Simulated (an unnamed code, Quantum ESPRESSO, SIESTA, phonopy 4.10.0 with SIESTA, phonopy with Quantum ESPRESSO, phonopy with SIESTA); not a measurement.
# Rb3SCl (Pm-3m): what a setting does to phonons from forces, part 3 of 3

Which setting is enough for the force constants of Rb3SCl (Pm-3m)?

Quantum ESPRESSO 7.5; DFT LDA, plane waves, GBRV ultrasoft pseudopotentials (first level; the others are named where they enter).

So far, highest optical zone-centre mode (no LO-TO term) (cm⁻¹): step 5 (force constants by phonopy, Quantum ESPRESSO LDA (own cell)) 210; step 7 (from forces to phonons, energy shift 0.001 Ry) 260; step 10 (force constants by phonopy, energy shift 0.005 Ry) 263; step 13 (from forces to phonons, energy shift 0.01 Ry) 254; step 16 (from forces to phonons, energy shift 0.02 Ry) 251.

The structure was built from a prototype and need not be the compound's stable phase.

### 18. Displaced cells, energy shift 0.05 Ry

Level of this step: DFT LDA, numerical atomic orbitals (TZP), PseudoDojo norm-conserving pseudopotentials converted to PSML (SIESTA).

Contents of forces.py:

```python
import os
import numpy as np
from ase.io import read, write
from ase.units import Rydberg
from ase.calculators.siesta import Siesta
from ase.calculators.siesta.parameters import Species
from glob import glob

def calculator(label):
    return Siesta(label='siesta', directory=label, command='mpirun -n 4 siesta < PREFIX.fdf > PREFIX.out', xc='PW92', basis_set='TZP',
                  energy_shift=0.05 * Rydberg, mesh_cutoff=800 * Rydberg, spin='non-polarized', pseudo_path=os.path.abspath('pseudo'), symlink_pseudos=True,
                  species=[Species(symbol=e, basis_set='TZP', pseudopotential=e + '.psml') for e in ['Cl', 'S', 'Rb']],
                  fdf_arguments={'kgrid.MonkhorstPack': ['4 0 0 0.0', '0 4 0 0.0', '0 0 4 0.0'], 'SCF.DM.Tolerance': 1e-6, 'MaxSCFIterations': 200, 'SCF.MustConverge': True,
                                 'ElectronicTemperature': '0.01 eV', 'SCF.Mixer.Weight': 0.2, 'SCF.Mixer.History': 8, 'Diag.ParallelOverK': True,
                                 'Grid.CellSampling': ['0.5 0.5 0.0', '0.5 0.0 0.5', '0.0 0.5 0.5']})

forces = []
for name in sorted(glob('POSCAR-*')):
    atoms = read(name, format='vasp')
    atoms.calc = calculator(name.replace('POSCAR', 'disp'))
    forces.append(atoms.get_forces())
    print(name, 'energy', round(atoms.get_potential_energy(), 6), 'eV  largest force', round(float(abs(forces[-1]).max()), 5), 'eV/A', flush=True)
np.save('forces.npy', np.array(forces))
```

Contents of POSCAR:

```
Cl S  Rb
 1.0000000000000000
     6.0700075999999985    0.0000000000000000    0.0000000000000000
     0.0000000000000000    6.0700075999999985    0.0000000000000000
     0.0000000000000000    0.0000000000000000    6.0700075999999985
 Cl  S   Rb 
   1   1   3
Direct
  0.0000000000000000  0.0000000000000000  0.0000000000000000
  0.5000000000000000  0.5000000000000000  0.5000000000000000
  0.5000000000000000  0.5000000000000000  0.0000000000000000
  0.5000000000000000  0.0000000000000000  0.5000000000000000
  0.0000000000000000  0.5000000000000000  0.5000000000000000
```

Contents of displace.py:

```python
import phonopy
from phonopy.interface.calculator import read_crystal_structure, write_supercells_with_displacements

cell, info = read_crystal_structure('POSCAR', interface_mode='vasp')
ph = phonopy.Phonopy(cell, supercell_matrix=[1, 1, 1], primitive_matrix='P')
ph.generate_displacements(distance=0.02)
write_supercells_with_displacements('vasp', ph.supercell, ph.supercells_with_displacements)
ph.save('phonopy_disp.yaml')
print(len(ph.supercells_with_displacements), 'displaced supercells of', len(ph.supercell), 'atoms')
```

Run with:

```
$ python displace.py
$ python forces.py
```

What it wrote:

```text
POSCAR-001 energy -2947.565855 eV  largest force 0.03322 eV/A
POSCAR-002 energy -2947.564454 eV  largest force 0.10614 eV/A
POSCAR-003 energy -2947.564982 eV  largest force 0.09491 eV/A
```

The largest force components lie between 0.033 and 0.11 eV/Å.

### 19. Force constants by phonopy, energy shift 0.05 Ry

Contents of phonons.py:

```python
import numpy as np
import phonopy

ph = phonopy.load('phonopy_disp.yaml', produce_fc=False, is_nac=False)
f = np.load('forces.npy')
ph.forces = f - f.mean(axis=1, keepdims=True)
ph.produce_force_constants()
ph.symmetrize_force_constants()
ph.run_qpoints([[0, 0, 0]])
print('THz', np.round(ph.qpoints.frequencies[0], 3))
ph.set_irreps([0, 0, 0], degeneracy_tolerance=0.05)
ph.show_irreps()
```

Run with:

```
$ python phonons.py
```

What it wrote:

```text
THz [-4.037 -4.037 -4.037 -2.26  -2.26  -2.26  -0.     0.     0.     2.312
  2.312  2.312  7.521  7.521  7.521]

-------------------------------
  Irreducible representations
-------------------------------
q-point: [0. 0. 0.]
Point group: m-3m
Point group at q-point: m-3m

Original rotation matrices:

     1         2         3         4         5         6
 --------  --------  --------  --------  --------  --------
  1  0  0  -1  0  0   0 -1  0   0  1  0  -1  0  0   1  0  0
  0  1  0   0 -1  0   1  0  0  -1  0  0   0 -1  0   0  1  0
  0  0  1   0  0 -1   0  0  1   0  0 -1   0  0  1   0  0 -1

     7         8         9        10        11        12
 --------  --------  --------  --------  --------  --------
[...]
13        14        15        16        17        18
 --------  --------  --------  --------  --------  --------
[...]
37        38        39        40        41        42
[...]
43        44        45        46        47        48
[...]
Transformation matrix:

 1.000  0.000  0.000
 0.000  1.000  0.000
[...]
C2        sgd       C3        S6        C4        S4
[...]
C3        S6        C2        sgd       C3        S6
[...]
C4        S4        C3        S6        C4        S4
[...]
C3        S6        C2        sgd       C3        S6
 --------  --------  --------  --------  --------  --------
[...]
C2        sgd       C3        S6        C4        S4
 --------  --------  --------  --------  --------  --------
[...]
0  0 -1   0  0  1   0  0 -1   0  0  1   0  0 -1   0  0  1
  0 -1  0   0  1  0  -1  0  0   1  0  0   0  1  0   0 -1  0

Character table:

  1 (  -4.037): T1u
    ( 3,   0.0) ( 3, 180.0) ( 1,   0.0) ( 1, 180.0) ( 1, 180.0) ( 1,   0.0)
    ( 1,   0.0) ( 1, 180.0) ( 1, 180.0) ( 1,   0.0) ( 1, 180.0) ( 1,   0.0)
    ( 1, 180.0) ( 1,   0.0) ( 1, 180.0) ( 1,   0.0) ( 0,   0.0) ( 0,   0.0)
[...]
4 (  -2.260): T2u
[...]
7 (  -0.000): T1u
[...]
10 (   2.312): T1u
[...]
13 (   7.521): T1u
[...]
( 0,   0.0) ( 0,   0.0) ( 1, 180.0) ( 1,   0.0) ( 0,   0.0) ( 0,   0.0)
    ( 1, 180.0) ( 1,   0.0) ( 0,   0.0) ( 0,   0.0) ( 1,   0.0) ( 1, 180.0)
```

The highest optical mode goes from 210 cm⁻¹ in the first run to 251 cm⁻¹ in the same cell.

### 20. Side by side: Quantum ESPRESSO LDA GBRV ultrasoft 40 (own cell) and SIESTA LDA TZP, shift 0.05 Ry

Worked out from the results:

```
root-mean-square difference : 43.28 cm⁻¹
largest difference          : 63.94 cm⁻¹
```

Optical modes, paired by symmetry label. Frequencies side by side, by row:

```tsv
q (reciprocal lattice)	mode	Quantum ESPRESSO LDA GBRV ultrasoft 40 (own cell) (cm⁻¹)	SIESTA LDA TZP, shift 0.05 Ry (cm⁻¹)
0 0 0	1	-70.7	-134.6
0 0 0	2	-70.7	-134.6
0 0 0	3	-70.7	-134.6
0 0 0	4	-36.15	-75.39
0 0 0	5	-36.15	-75.39
0 0 0	6	-36.15	-75.39
0 0 0	10	63.84	77.11
0 0 0	11	63.84	77.11
0 0 0	12	63.84	77.11
0 0 0	13	209.8	250.9
0 0 0	14	209.8	250.9
0 0 0	15	209.8	250.9
```

The largest difference on the solved modes is 63.9 cm⁻¹, 30 % of the first level's highest frequency, on a mode that goes from 71i to 135i cm⁻¹.

### 21. The ladder

Results are set side by side.

Optical modes at the zone centre, no LO-TO term. Levels:

```tsv
level	volume (Å³/atom)	highest (cm⁻¹)	median (cm⁻¹)	lowest optical (cm⁻¹)	imaginary modes
Quantum ESPRESSO LDA GBRV ultrasoft 40 (own cell)	44.73	209.8	13.8	-70.7	6
SIESTA LDA TZP, shift 0.001 Ry	44.73	259.8	15.8	-66.4	6
SIESTA LDA TZP, shift 0.005 Ry	44.73	262.7	8.7	-71.1	6
SIESTA LDA TZP, shift 0.01 Ry	44.73	254.2	14.3	-88.8	6
SIESTA LDA TZP, shift 0.02 Ry	44.73	251	7.4	-77	6
SIESTA LDA TZP, shift 0.05 Ry	44.73	250.9	0.9	-134.6	6
```

The highest mode spans 209.8 to 262.7 cm⁻¹ over the rows.

### 22. What came out

```yaml
space_group_after_relaxation: Pm-3m
highest_and_lowest_optical_mode_quantum_espresso_lda_gbrv_ultrasoft_40_own_cell: 210 and -71 cm⁻¹
highest_and_lowest_optical_mode_siesta_lda_tzp_shift_0p001_ry: 260 and -66 cm⁻¹
highest_and_lowest_optical_mode_siesta_lda_tzp_shift_0p005_ry: 263 and -71 cm⁻¹
highest_and_lowest_optical_mode_siesta_lda_tzp_shift_0p01_ry: 254 and -89 cm⁻¹
highest_and_lowest_optical_mode_siesta_lda_tzp_shift_0p02_ry: 251 and -77 cm⁻¹
highest_and_lowest_optical_mode_siesta_lda_tzp_shift_0p05_ry: 251 and -135 cm⁻¹
highest_optical_zone_centre_mode_no_lo_to_term_first_level: 209.8 cm⁻¹
```

No other member holds the modes within 2 cm⁻¹ of shift 0.001 Ry; the nearest moves one by 31.1 cm⁻¹, so the series doesn't show convergence. Against the plane-wave reference shift 0.001 Ry misses by 12 % of its highest frequency (root mean square), an offset that the series doesn't resolve (program, basis, potentials). With Quantum ESPRESSO LDA the optical modes of Rb3SCl at the zone centre run from 71i to 210 cm⁻¹, so the structure is a saddle point at this level. Without the LO-TO term the highest polar mode is the transverse one. Every level has imaginary modes at the zone centre, so this structure is a saddle point. All members share one cell. These are harmonic frequencies at zero temperature: anharmonic shifts and linewidths and thermal expansion are left out. The unnamed code's run uses PAW files made for PBE under another functional. The structure is a hypothetical one, built on a prototype.

[Host names and launcher messages were left out of these logs when they were recorded.]

[Logs are printed without paths, hosts, clocks, repeated set-up lines and the standing remarks that a program may print on its own settings, such as how far it seeks lower states.]

[Hosts, paths, dates, database ids (printed as entryN), source tags and the programs' standing remarks are cut or masked in the printed files.]
